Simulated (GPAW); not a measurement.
## Core-hole calculation of the Li K edge in SrLi2SnS4 (I-42m)

What does one-electron theory with a core hole give for the Li K edge of SrLi2SnS4 (I-42m)?

Program: GPAW 26.7.0. Level of theory: X-ray absorption from dipole matrix elements to empty bands, plane-wave PAW PBE. Results are calculated unless marked as measured.

**1. Set-up**

The structure is tetragonal, space group I-42m (No. 121). Conventional cell: a = 6.659 Å, b = 6.659 Å, c = 7.918 Å, α = 90.00°, β = 90.00°, γ = 90.00°. Sn has 4 S at 2.37 Å nearest. Nearest to Sr lie 8 S at 3.08 to 3.25 Å. S has 1 Sn at 2.37 Å and 2 Li at 2.47 Å and 2 Sr at 3.08 to 3.25 Å nearest. Nearest to Li lie 4 S at 2.47 Å. Farther neighbours and most contacts between anions are not listed.

**2. Ground state of the crystal**

The ground state comes first: it tells whether the system has a gap, which decides how the excited electron is treated.

File scf.py:

```python
import numpy as np
from ase import Atoms
from ase.parallel import parprint, paropen
from gpaw import GPAW, PW, FermiDirac, Mixer, MixerDif, setup_paths
from gpaw.test import gen
setup_paths.insert(0, '.')
gen('Li', name='nch1s', xcname='PBE', corehole=(1, 0, 0), write_xml=True)
from gpaw.mpi import world
world.barrier()

atoms = Atoms('SnSrS4Li2',
    cell=[[-3.3295, 3.3295, 3.959],
     [3.3295, -3.3295, 3.959],
     [3.3295, 3.3295, -3.959]],
    scaled_positions=[[0, 0, 0],
     [0.5, 0.5, 0],
     [0.37794, 0.96474, 0],
     [0.62206, 0.62206, 0.5868],
     [0.96474, 0.37794, 0],
     [0.03526, 0.03526, 0.4132],
     [0.75, 0.25, 0.5],
     [0.25, 0.75, 0.5]],
    pbc=True)
atoms.calc = calc = GPAW(legacy_gpaw=True, mode=PW(500, force_complex_dtype=True), xc='PBE', setups={6: 'nch1s'},
    kpts={'size': (5, 5, 5), 'gamma': True}, occupations=FermiDirac(0.05),
    charge=0, mixer=Mixer(0.1, 5, 50), maxiter=150,
    convergence={'density': 0.0001, 'eigenstates': 1e-6}, txt='scf.txt')
energy = atoms.get_potential_energy() + calc.get_reference_energy()
ef = calc.get_fermi_level()
out = dict(energy=energy, fermi=ef, forces=atoms.get_forces().tolist())
parprint(f'all-electron energy {energy:.4f} eV, Fermi level {ef:.4f} eV')
ev = np.array([[calc.get_eigenvalues(k, s) for k in range(len(calc.get_ibz_k_points()))] for s in range(calc.get_number_of_spins())])
out['homo'], out['lumo'], out['counts'] = ev[ev < ef].max(), ev[ev > ef].min(), sorted(set((ev < ef).sum((0, 2)).tolist()))
out['filled'] = (ev[:, 0] < ef).sum(1).tolist()
import json
with paropen('out.json', 'w') as f:
    json.dump(out, f)
```

Command:

```console
> OMP_NUM_THREADS=1 mpirun -n 4 gpaw python scf.py
```

Numbers of over 12 decimals in the logs are rounded to 6 here.

Output:

```text
Input parameters:
  convergence: {density: 0.0001,
                eigenstates: 1e-06}
  kpts: {gamma: True,
         size: (5, 5, 5)}
  maxiter: 150
  mixer: {backend: pulay,
          beta: 0.1,
          method: separate,
          nmaxold: 5,
          weight: 50}
  mode: {ecut: 500.0,
         force_complex_dtype: True,
         name: pw}
  occupations: {fixmagmom: False,
                name: fermi-dirac,
                width: 0.05}
  setups: {6: nch1s}
  xc: PBE

Initialize ...

[... PAW data sets ...]

Reference energy: -298343.518569  # eV

Spin-paired calculation

[... convergence settings ...]
Symmetries present (total): 4
  [... symmetry matrices ...]

125 k-points: 5 x 5 x 5 Monkhorst-Pack grid
21 k-points in the irreducible part of the Brillouin zone
       k-points in crystal coordinates                weights
   0:     0.00000000    0.00000000    0.00000000          1/125
   1:     0.20000000   -0.20000000    0.00000000          4/125
   2:     0.20000000   -0.20000000    0.20000000          4/125
   3:     0.20000000    0.00000000    0.00000000          8/125
   4:     0.20000000    0.20000000   -0.20000000          2/125
   5:     0.40000000   -0.40000000   -0.20000000          4/125
   6:     0.40000000   -0.40000000    0.00000000          4/125
   7:     0.40000000   -0.40000000    0.20000000          4/125
   8:     0.40000000   -0.40000000    0.40000000          4/125
   9:     0.40000000   -0.20000000   -0.20000000          8/125
          ...
  20:     0.40000000    0.40000000    0.40000000          8/125

Wave functions: Plane wave expansion
  Cutoff energy: 500.000 eV
  Number of coefficients (min, max): 4442, 4475
  Pulay-stress correction: 0.000000 eV/Ang^3 (de/decut=0.000000)
  Using FFTW library
  Wavefunction extrapolation:
    Improved wavefunction reuse through dual PAW basis

Occupation numbers: Fermi-Dirac:
  width: 0.0500  # eV

Eigensolver
   Davidson(niter=2)

Densities:
  Coarse grid: 32*32*32 grid
  Fine grid: 64*64*64 grid
  Total Charge: 0.000000

Density mixing:
  Method: separate
  Backend: pulay
  Linear mixing parameter: 0.1
  old densities: 5
  Width of damping distribution: 1.1
  Damping of long wavelength oscillations: 50

[... Hamiltonian set-up ...]
Number of atoms: 8
Number of atomic orbitals: 38
Number of bands in calculation: 34
Number of valence electrons: 50
Bands to converge: occupied

... initialized

Initializing position-dependent things.

Density initialized from atomic densities
Creating initial wave functions:
  34 bands from LCAO basis set

          S

                 S
             Sr Li S

                      Li

             Sn
                  S

Atomic positions and initial magnetic moments

Positions:
   0 Sn     0.000000    0.000000    0.000000    ( 0.0000,  0.0000,  0.0000)
   1 Sr     0.000000    0.000000    3.959000    ( 0.0000,  0.0000,  0.0000)
   2 S      1.953751   -1.953751    5.315670    ( 0.0000,  0.0000,  0.0000)
   3 S      1.953751    1.953751    2.602330    ( 0.0000,  0.0000,  0.0000)
   4 S     -1.953751    1.953751    5.315670    ( 0.0000,  0.0000,  0.0000)
   5 S      1.375749    1.375749   -1.356670    ( 0.0000,  0.0000,  0.0000)
   6 Li    -0.000000    3.329500    1.979500    ( 0.0000,  0.0000,  0.0000)
   7 Li     3.329500    0.000000    1.979500    ( 0.0000,  0.0000,  0.0000)

Unit cell:
           periodic     x           y           z      points  spacing
  1. axis:    yes   -3.329500    3.329500    3.959000    32     0.1593
  2. axis:    yes    3.329500   -3.329500    3.959000    32     0.1593
  3. axis:    yes    3.329500    3.329500   -3.959000    32     0.1471

  Lengths:   6.151814   6.151814   6.151814
  Angles:  114.466212 114.466212  99.885913

Effective grid spacing dv^(1/3) = 0.1750

iter:   1   -37.062181
iter:   2   -36.518320   -1.11  -1.03
iter:   3   -35.755570   -1.31  -1.11
iter:   4   -35.775963   -2.03  -1.42
iter:   5   -35.793830   -2.43  -1.60
iter:   6   -35.783939c  -3.09  -2.20
iter:   7   -35.779878c  -3.70  -2.32
iter:   8   -35.779052c  -4.09  -2.69
iter:   9   -35.778931c  -4.56  -2.88
iter:  10   -35.778834c  -5.71  -3.32
iter:  11   -35.778838c  -6.99c -3.59
iter:  12   -35.778849c  -6.46c -3.62
iter:  13   -35.778845c  -7.40c -3.82
iter:  14   -35.778846c  -6.72c -3.90
iter:  15   -35.778845c  -7.60c -4.16c

Converged after 15 iterations.

Dipole moment: (0.002230, -0.002230, 0.000000) |e|*Ang

Energy contributions relative to reference atoms: (reference = -298343.518569)

Kinetic:        +49.861900
Potential:      -46.326413
External:        +0.000000
XC:             -39.259638
Entropy (-ST):   -0.000000
Local:           -0.054694
SIC:             +0.000000
--------------------------
Free energy:    -35.778845
Extrapolated:   -35.778845

Showing only first 2 kpts
 Kpt  Band  Eigenvalues  Occupancy
  0    23      3.17386    2.00000
  0    24      3.17386    2.00000
  0    25      6.24442    0.00000
  0    26      7.49715    0.00000

  1    23      2.98935    2.00000
  1    24      3.01746    2.00000
  1    25      6.53680    0.00000
  1    26      7.45156    0.00000

Fermi level: 4.53946

Gap: 2.752 eV
Transition (v -> c):
  (s=0, k=18, n=24, [0.40, 0.40, -0.40]) -> (s=0, k=0, n=25, [0.00, 0.00, 0.00])
Direct/indirect transitions are different
Direct gap: 2.882 eV
Transition at: (s=0, k=18, n=24, [0.40, 0.40, -0.40])

Forces in eV/Ang:
  0 Sn    0.00000    0.00000    0.00000
  1 Sr    0.00000    0.00000    0.00000
  2 S    -0.25528    0.27480    0.27408
  3 S    -0.27480   -0.25528   -0.27408
  4 S     0.25528   -0.27480    0.27408
  5 S     0.27480    0.25528   -0.27408
  6 Li    0.00000    0.00000    0.00000
  7 Li    0.00000    0.00000    0.00000
Scalar-relativistic atomic PBE calculation for Li (Lithium, Z=3)
Core hole in 1s state (1s occupation: 2.0)
300 radial gridpoints.
|------------------------------------------------|
|------------------------------------------------|
[... the atom generator's iteration count ...]

Energy contributions:
-------------------------
Kinetic:       +7.404214
XC:            -1.787076
Potential:    -13.069454
-------------------------
Total:         -7.452316

state      eigenvalue         ekin         rmax
-----------------------------------------------
1s^2.0 :    -1.905612     3.585908        0.361
2s^1.0 :    -0.105634     0.232398        3.134
2p^0.0 :    -0.040062     0.135543        3.841
-----------------------------------------------
(units: Bohr and Hartree)

Generating PAW setup
Kinetic energy of the core from tauc = 7.172750
Cutoffs:
rc(s)=2.000
rc(p)=2.000
rc(d)=2.000
rc(vbar)=1.800
rc(comp)=2.000
rc(nct)=2.000

Kinetic energy of the core states: 7.171816
Charge: 0.0
Core electrons: 2.0
Valence electrons: 1.0
Pseudo-core charge: 0.160290
Shape function alpha=2.500
Pseudo-electron charge 1.157039
state    eigenvalue         norm
--------------------------------
2s(1) :    -0.105634     0.996748
*s    :     0.894366
2p(0) :    -0.040062     0.995801
*p    :     0.959938
*d    :     0.000000
--------------------------------

Diagonalizing with gridspacing h=0.050

state   all-electron     PAW
-------------------------------
2s:      -0.105634    -0.105613
2p:      -0.040062    -0.039956
*d:                    0.026585
*f:                    0.060870
-------------------------------
all-electron energy -298379.2974 eV, Fermi level 4.5395 eV
```

It took 27 s on 4 MPI ranks of Intel Xeon Platinum 8488C (Sapphire Rapids), shared host; peak memory 0.25 GiB; 1.7 min of CPU time.

The mesh shows a gap of 2.75 eV, so the hole is first treated in a charged cell, without the excited electron.

**3. Reference energy of the cell**

The photon energy needs a difference of total energies, so the cell and mesh of the coming hole run are first run without a hole.

scf.py, as its differences from that of step 2:

```diff
@@ -24,3 +24,3 @@
 atoms.calc = calc = GPAW(legacy_gpaw=True, mode=PW(500, force_complex_dtype=True), xc='PBE', setups={6: 'nch1s'},
-    kpts={'size': (5, 5, 5), 'gamma': True}, occupations=FermiDirac(0.05),
+    kpts={'size': (4, 4, 4), 'gamma': True}, occupations=FermiDirac(0.02),
     charge=0, mixer=Mixer(0.1, 5, 50), maxiter=150,
```

Output:

```text
Input parameters:
  convergence: {density: 0.0001,
                eigenstates: 1e-06}
  kpts: {gamma: True,
         size: (4, 4, 4)}
  maxiter: 150
  mixer: {backend: pulay,
          beta: 0.1,
          method: separate,
          nmaxold: 5,
          weight: 50}
  mode: {ecut: 500.0,
         force_complex_dtype: True,
         name: pw}
  occupations: {fixmagmom: False,
                name: fermi-dirac,
[...]
2s(1) :    -0.105634     0.996748
*s    :     0.894366
2p(0) :    -0.040062     0.995801
*p    :     0.959938
*d    :     0.000000
--------------------------------

Diagonalizing with gridspacing h=0.050

state   all-electron     PAW
-------------------------------
2s:      -0.105634    -0.105613
2p:      -0.040062    -0.039956
*d:                    0.026585
*f:                    0.060870
-------------------------------
all-electron energy -298379.2972 eV, Fermi level 4.2643 eV
[key lines of the parts left out:]
Converged after 15 iterations.
Dipole moment: (0.002231, -0.002231, 0.000000) |e|*Ang
Free energy:    -35.778670
Fermi level: 4.26432
```

It took 23 s on 4 MPI ranks; peak memory 0.25 GiB.

Reference energy: -298379.297 eV with the cores included.

[end of part 1 of 2]

[Banner, clock and machine lines of the logs are left out without a mark of their own.]

[Logs are printed without paths, hosts, clocks, repeated set-up lines and the standing remarks that a program may print on its own settings, such as how far it seeks lower states.]

[Hosts, paths, dates, database ids (printed as entryN), source tags and the programs' standing remarks are cut or masked in the printed files.]

[Lists of maxima count a maximum above −3 eV only where it reaches 4 % of the highest in the window and stands out from its surroundings by 2 % of it (1.5 % where it reaches 55 %); shoulders and weaker maxima are passed over, and of the rest the first, up to two pre-edge ones and the few strongest are named.]
